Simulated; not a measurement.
# The perfect SiC wire along [111], 74 atoms a period, H-terminated, part 2 of 2

Aim: is the SiC wire along [111], 74 atoms a period, H-terminated a metal or a semiconductor?

DFT PBE, plane waves, PAW; relaxation of a wire's period; PAW set soft_1 (the session's first sound run).

So far. Step 2 (The relaxed wire): The cell's length comes to 7.644 Å with spin left out.

### 3. The perfect wire

This step: DFT PBE, plane waves, PAW; bands of a perfect wire; PAW set soft_1.

At the relaxed period the bands are computed along the axis; those that cross an energy going forward count the channels that a perfect wire would open there.

Contents of input.yaml:

```yaml
crystal:
  lattice:
    - [18.492, 0.0, 0.0]
    - [0.0, 19.971, 0.0]
    - [0.0, 0.0, 7.6442361776]
  atoms:
    - { symbol: Si, position: [0.248951095, 0.374034268, 0.003781894] }
    - { symbol: Si, position: [0.416160851, 0.373593546, 0.001262114] }
    - { symbol: Si, position: [0.499996838, 0.239058604, 0.000258677] }
    - { symbol: Si, position: [0.499996838, 0.508268083, 0.000454021] }
    - { symbol: Si, position: [0.583832825, 0.373593546, 0.001262114] }
    - { symbol: Si, position: [0.667873802, 0.508375405, 0.001260632] }
    - { symbol: Si, position: [0.751042581, 0.374034268, 0.003781894] }
    - { symbol: C, position: [0.249924286, 0.374554396, 0.249341848] }
    - { symbol: C, position: [0.24917284, 0.642334963, 0.245993731] }
    - { symbol: C, position: [0.332024896, 0.508373204, 0.25035079] }
    - { symbol: C, position: [0.416128902, 0.373488002, 0.250349702] }
    - { symbol: C, position: [0.415895074, 0.642883201, 0.25035414] }
    - { symbol: C, position: [0.499996838, 0.240074045, 0.246007694] }
    - { symbol: C, position: [0.499996838, 0.775635792, 0.249326871] }
    - { symbol: C, position: [0.499996838, 0.508247498, 0.250659137] }
    - { symbol: C, position: [0.583864774, 0.373488002, 0.250349702] }
    - { symbol: C, position: [0.584098602, 0.642883201, 0.25035414] }
    - { symbol: C, position: [0.66796878, 0.508373204, 0.25035079] }
    - { symbol: C, position: [0.75006939, 0.374554396, 0.249341848] }
    - { symbol: C, position: [0.750820836, 0.642334963, 0.245993731] }
    - { symbol: H, position: [0.181435811, 0.496683555, 0.273095914] }
    - { symbol: H, position: [0.329933089, 0.258573301, 0.273120686] }
    - { symbol: H, position: [0.3514994, 0.769444678, 0.273081614] }
    - { symbol: H, position: [0.648494276, 0.769444678, 0.273081614] }
    - { symbol: H, position: [0.670060587, 0.258573301, 0.273120686] }
    - { symbol: H, position: [0.818557865, 0.496683555, 0.273095914] }
    - { symbol: H, position: [0.201101292, 0.348450307, 0.296937348] }
    - { symbol: H, position: [0.19986657, 0.617617021, 0.29438371] }
    - { symbol: H, position: [0.247650198, 0.694232691, 0.294385289] }
    - { symbol: H, position: [0.4522109, 0.212926422, 0.294432184] }
[... 80 atom lines left out ...]
    - { symbol: Si, position: [0.248195216, 0.642874165, 0.000238208] }
    - { symbol: Si, position: [0.332119874, 0.508375405, 0.001260632] }
    - { symbol: Si, position: [0.415963984, 0.642834249, 0.001263394] }
    - { symbol: Si, position: [0.499996838, 0.776707724, 0.003758465] }
    - { symbol: Si, position: [0.584029692, 0.642834249, 0.001263394] }
    - { symbol: Si, position: [0.75179846, 0.642874165, 0.000238208] }
kpoints:
  mp_grid: { grid: [1, 1, 11] }
  band_path: { path: ["Γ", Z], npoints: 90 }
scf:
  occupations: { method: fermi_dirac, width: 0.05 }
hamiltonian:
  xc: pbe
  pseudopotentials: { kind: paw, paw: { folder: soft_1 } }
output:
  dos: { e_range: [-5, 4] }
  write_potential: true
  write_density: true
  volumetric_format: npy
```

Launch:

```sh
$ dft run input.yaml --threads 16 --pin off --max-ram 61440MiB --backend cuda --events-out ev --progress --plain --runs-dir out --max-vram 78GiB
```

Numbers of over 12 decimals in the logs are rounded to 6 here.

Log:

```text
[...]
Crystal: 116 atoms, lattice volume = 2823.045 Å³
Basis set: ecut = 420 eV, 55187 PW (Γ)
Bands: 285, of which v1, the nominal top of the filled ones, is band 169 counted from 1 (168 counted from 0)
Symmetry: 2 space group operations
[...]
k-points: 6 of 11 (time reversal used)
[...]
SCF iter   1: F=—  HF=-33575.554968 eV  |F-HF|=—  |Δ(HF+E_count)|=         —  Δρ=8.58e-2  dr2=2.62e2  ethr=3.10e-3  ⟨swp⟩=8.0  Hψ=10243  notcnv=0  defer=256
[...]
SCF iter   6: F=—  HF=-33493.545870 eV  |F-HF|=—  |Δ(HF+E_count)|=   8.98e-3  Δρ=3.30e-4  dr2=3.81e-3  ethr=4.58e-6  ⟨swp⟩=2.0  Hψ=2071  notcnv=0  defer=653
[...]
SCF iter   9: F=—  HF=-33493.546628 eV  |F-HF|=—  |Δ(HF+E_count)|=   5.88e-4  Δρ=8.01e-6  dr2=2.12e-6  ethr=6.91e-9  ⟨swp⟩=2.0  Hψ=2528  notcnv=0  defer=653
[...]
SCF iter  11: F=-33493.546629 eV  HF=-33493.546629 eV  |F-HF|=8.76e-9  |Δ(HF+E_count)|=   8.73e-8  Δρ=6.84e-7  dr2=1.17e-8  ethr=2.96e-11  ⟨swp⟩=28.5  Hψ=15356  notcnv=0
SCF 1 converged in 11 iterations: F = -33493.546629 eV  dr2 = 1.17e-8
[...]
NSCF: frozen V_eff on 91 k-points
[...]
SCF converged after 11 iterations
[...]
```

The job ended after 25 s (1 × NVIDIA GB200 with 16 threads of Arm Neoverse V2, shared host; peak memory 3 GiB; 4.5 min of CPU time).

This step gave:

```
band gap : 2.665 eV
```

Electronic bands along the path, in eV, zero at the Fermi level; v1 is the highest filled band, c1 the lowest empty one:

```csv
point,v4,v3,v2,v1,c1,c2,c3,c4
Γ,-1.64,-1.54,-1.54,-1.31,1.35,1.36,1.48,2.33
halfway,-1.83,-1.77,-1.64,-1.64,1.70,1.71,1.71,2.52
Z,-1.77,-1.77,-1.75,-1.74,2.34,2.47,2.48,2.53
```

The gap is 2.67 eV, with spin left out.

The path shows a direct gap of 2.67 eV (valence top at Γ, conduction bottom at Γ).

### 4. Another level of theory, cutoff 500 eV, k-mesh 1×1×8

This step: DFT r2SCAN, plane waves, PAW; bands of a perfect wire at the PBE geometry; PAW set soft_1.

The atoms stay at the PBE geometry and the functional changes. r2SCAN also reads the kinetic-energy density; it often gives larger moments and wider gaps than PBE, at a higher cost. Against the first PBE run of this kind, the cutoff is 500 eV against 420 and the mesh along the wire has 8 points against 11.

input.yaml: that of step 3 with these lines changed.

```diff
@@ -44,3 +44,3 @@
 kpoints:
-  mp_grid: { grid: [1, 1, 11] }
+  mp_grid: { grid: [1, 1, 8] }
   band_path: { path: ["Γ", Z], npoints: 90 }
@@ -49,8 +49,3 @@
 hamiltonian:
-  xc: pbe
+  xc: r2scan
   pseudopotentials: { kind: paw, paw: { folder: soft_1 } }
-output:
-  dos: { e_range: [-5, 4] }
-  write_potential: true
-  write_density: true
-  volumetric_format: npy
```

Log:

```text
[...]
Crystal: 116 atoms, lattice volume = 2823.045 Å³
Basis set: ecut = 500 eV, 71633 PW (Γ), exchange–correlation on 540×600×240 points (64 copies of the dense FFT grid, shifted against one another)
Bands: 285, of which v1, the nominal top of the filled ones, is band 169 counted from 1 (168 counted from 0)
Symmetry: 2 space group operations
[...]
k-points: 5 of 8 (time reversal used)
[...]
SCF iter   1: F=—  HF=-33713.521105 eV  |F-HF|=—  |Δ(HF+E_count)|=         —  Δρ=8.21e-2  dr2=2.39e2  dr2_τ=2.21e1  ethr=3.10e-3  ⟨swp⟩=7.6  Hψ=8893  notcnv=0  defer=303
[...]
SCF iter   6: F=—  HF=-33649.576525 eV  |F-HF|=—  |Δ(HF+E_count)|=   1.62e-2  Δρ=2.61e-4  dr2=1.87e-3  dr2_τ=1.87e-4  ethr=4.02e-6  ⟨swp⟩=2.2  Hψ=1869  notcnv=0  defer=543
[...]
SCF iter   8: F=—  HF=-33649.578404 eV  |F-HF|=—  |Δ(HF+E_count)|=   5.98e-4  Δρ=1.79e-5  dr2=1.18e-5  dr2_τ=1.24e-6  ethr=2.35e-8  ⟨swp⟩=2.2  Hψ=1949  notcnv=0  defer=543
[...]
SCF iter  10: F=-33649.578411 eV  HF=-33649.578411 eV  |F-HF|=1.15e-7  |Δ(HF+E_count)|=   9.32e-7  Δρ=1.73e-6  dr2=9.93e-8  dr2_τ=8.88e-9  ethr=2.96e-11  ⟨swp⟩=28.4  Hψ=14381  notcnv=0
SCF 1 converged in 10 iterations: F = -33649.578411 eV  dr2 = 9.93e-8
[...]
SCF converged after 10 iterations
[...]
```

Run time: 49 s. Hardware: 1 × NVIDIA GB200 with 16 threads; peak memory 5.3 GiB; 6.6 min of CPU time.

Numbers from this step:

```
band gap : 3.051 eV
```

Electronic bands along the path, in eV, zero at the Fermi level; v1 is the highest filled band, c1 the lowest empty one:

```
  point     v4     v3     v2     v1    c1    c2    c3    c4
      Γ  -1.85  -1.74  -1.74  -1.51  1.55  1.55  1.68  2.55
halfway  -2.05  -1.99  -1.85  -1.85  1.91  1.92  1.92  2.76
      Z  -1.99  -1.99  -1.97  -1.96  2.60  2.72  2.73  2.78
```

The gap is 3.05 eV, against 2.67 eV under PBE at the relaxed period.

### 5. What came out

| Item | Value |
| --- | --- |
| cell length, PBE | 7.644 Å |
| gap, PBE | 2.67 eV |
| gap, r2SCAN | 3.05 eV |

In words: Under PBE the cell's length is 7.64 Å, and a gap of 2.67 eV makes it a semiconductor. At the relaxed period the wire is gapped under every functional, from 2.67 eV (PBE) to 3.05 eV (r2SCAN). Weak screening in one dimension makes quasiparticle gaps larger than the semilocal gaps, as a rule. Plain hydrogen on a compound's surface is a simple closure: it may leave surface states, and facets that end in unlike atoms put a field across the wire, both of which shrink the gap.

[Logs are printed without paths, hosts, clocks, repeated set-up lines and the standing remarks that a program may print on its own settings, such as how far it seeks lower states.]

[Hosts, paths, dates, database ids (printed as entryN), source tags and the programs' standing remarks are cut or masked in the printed files.]
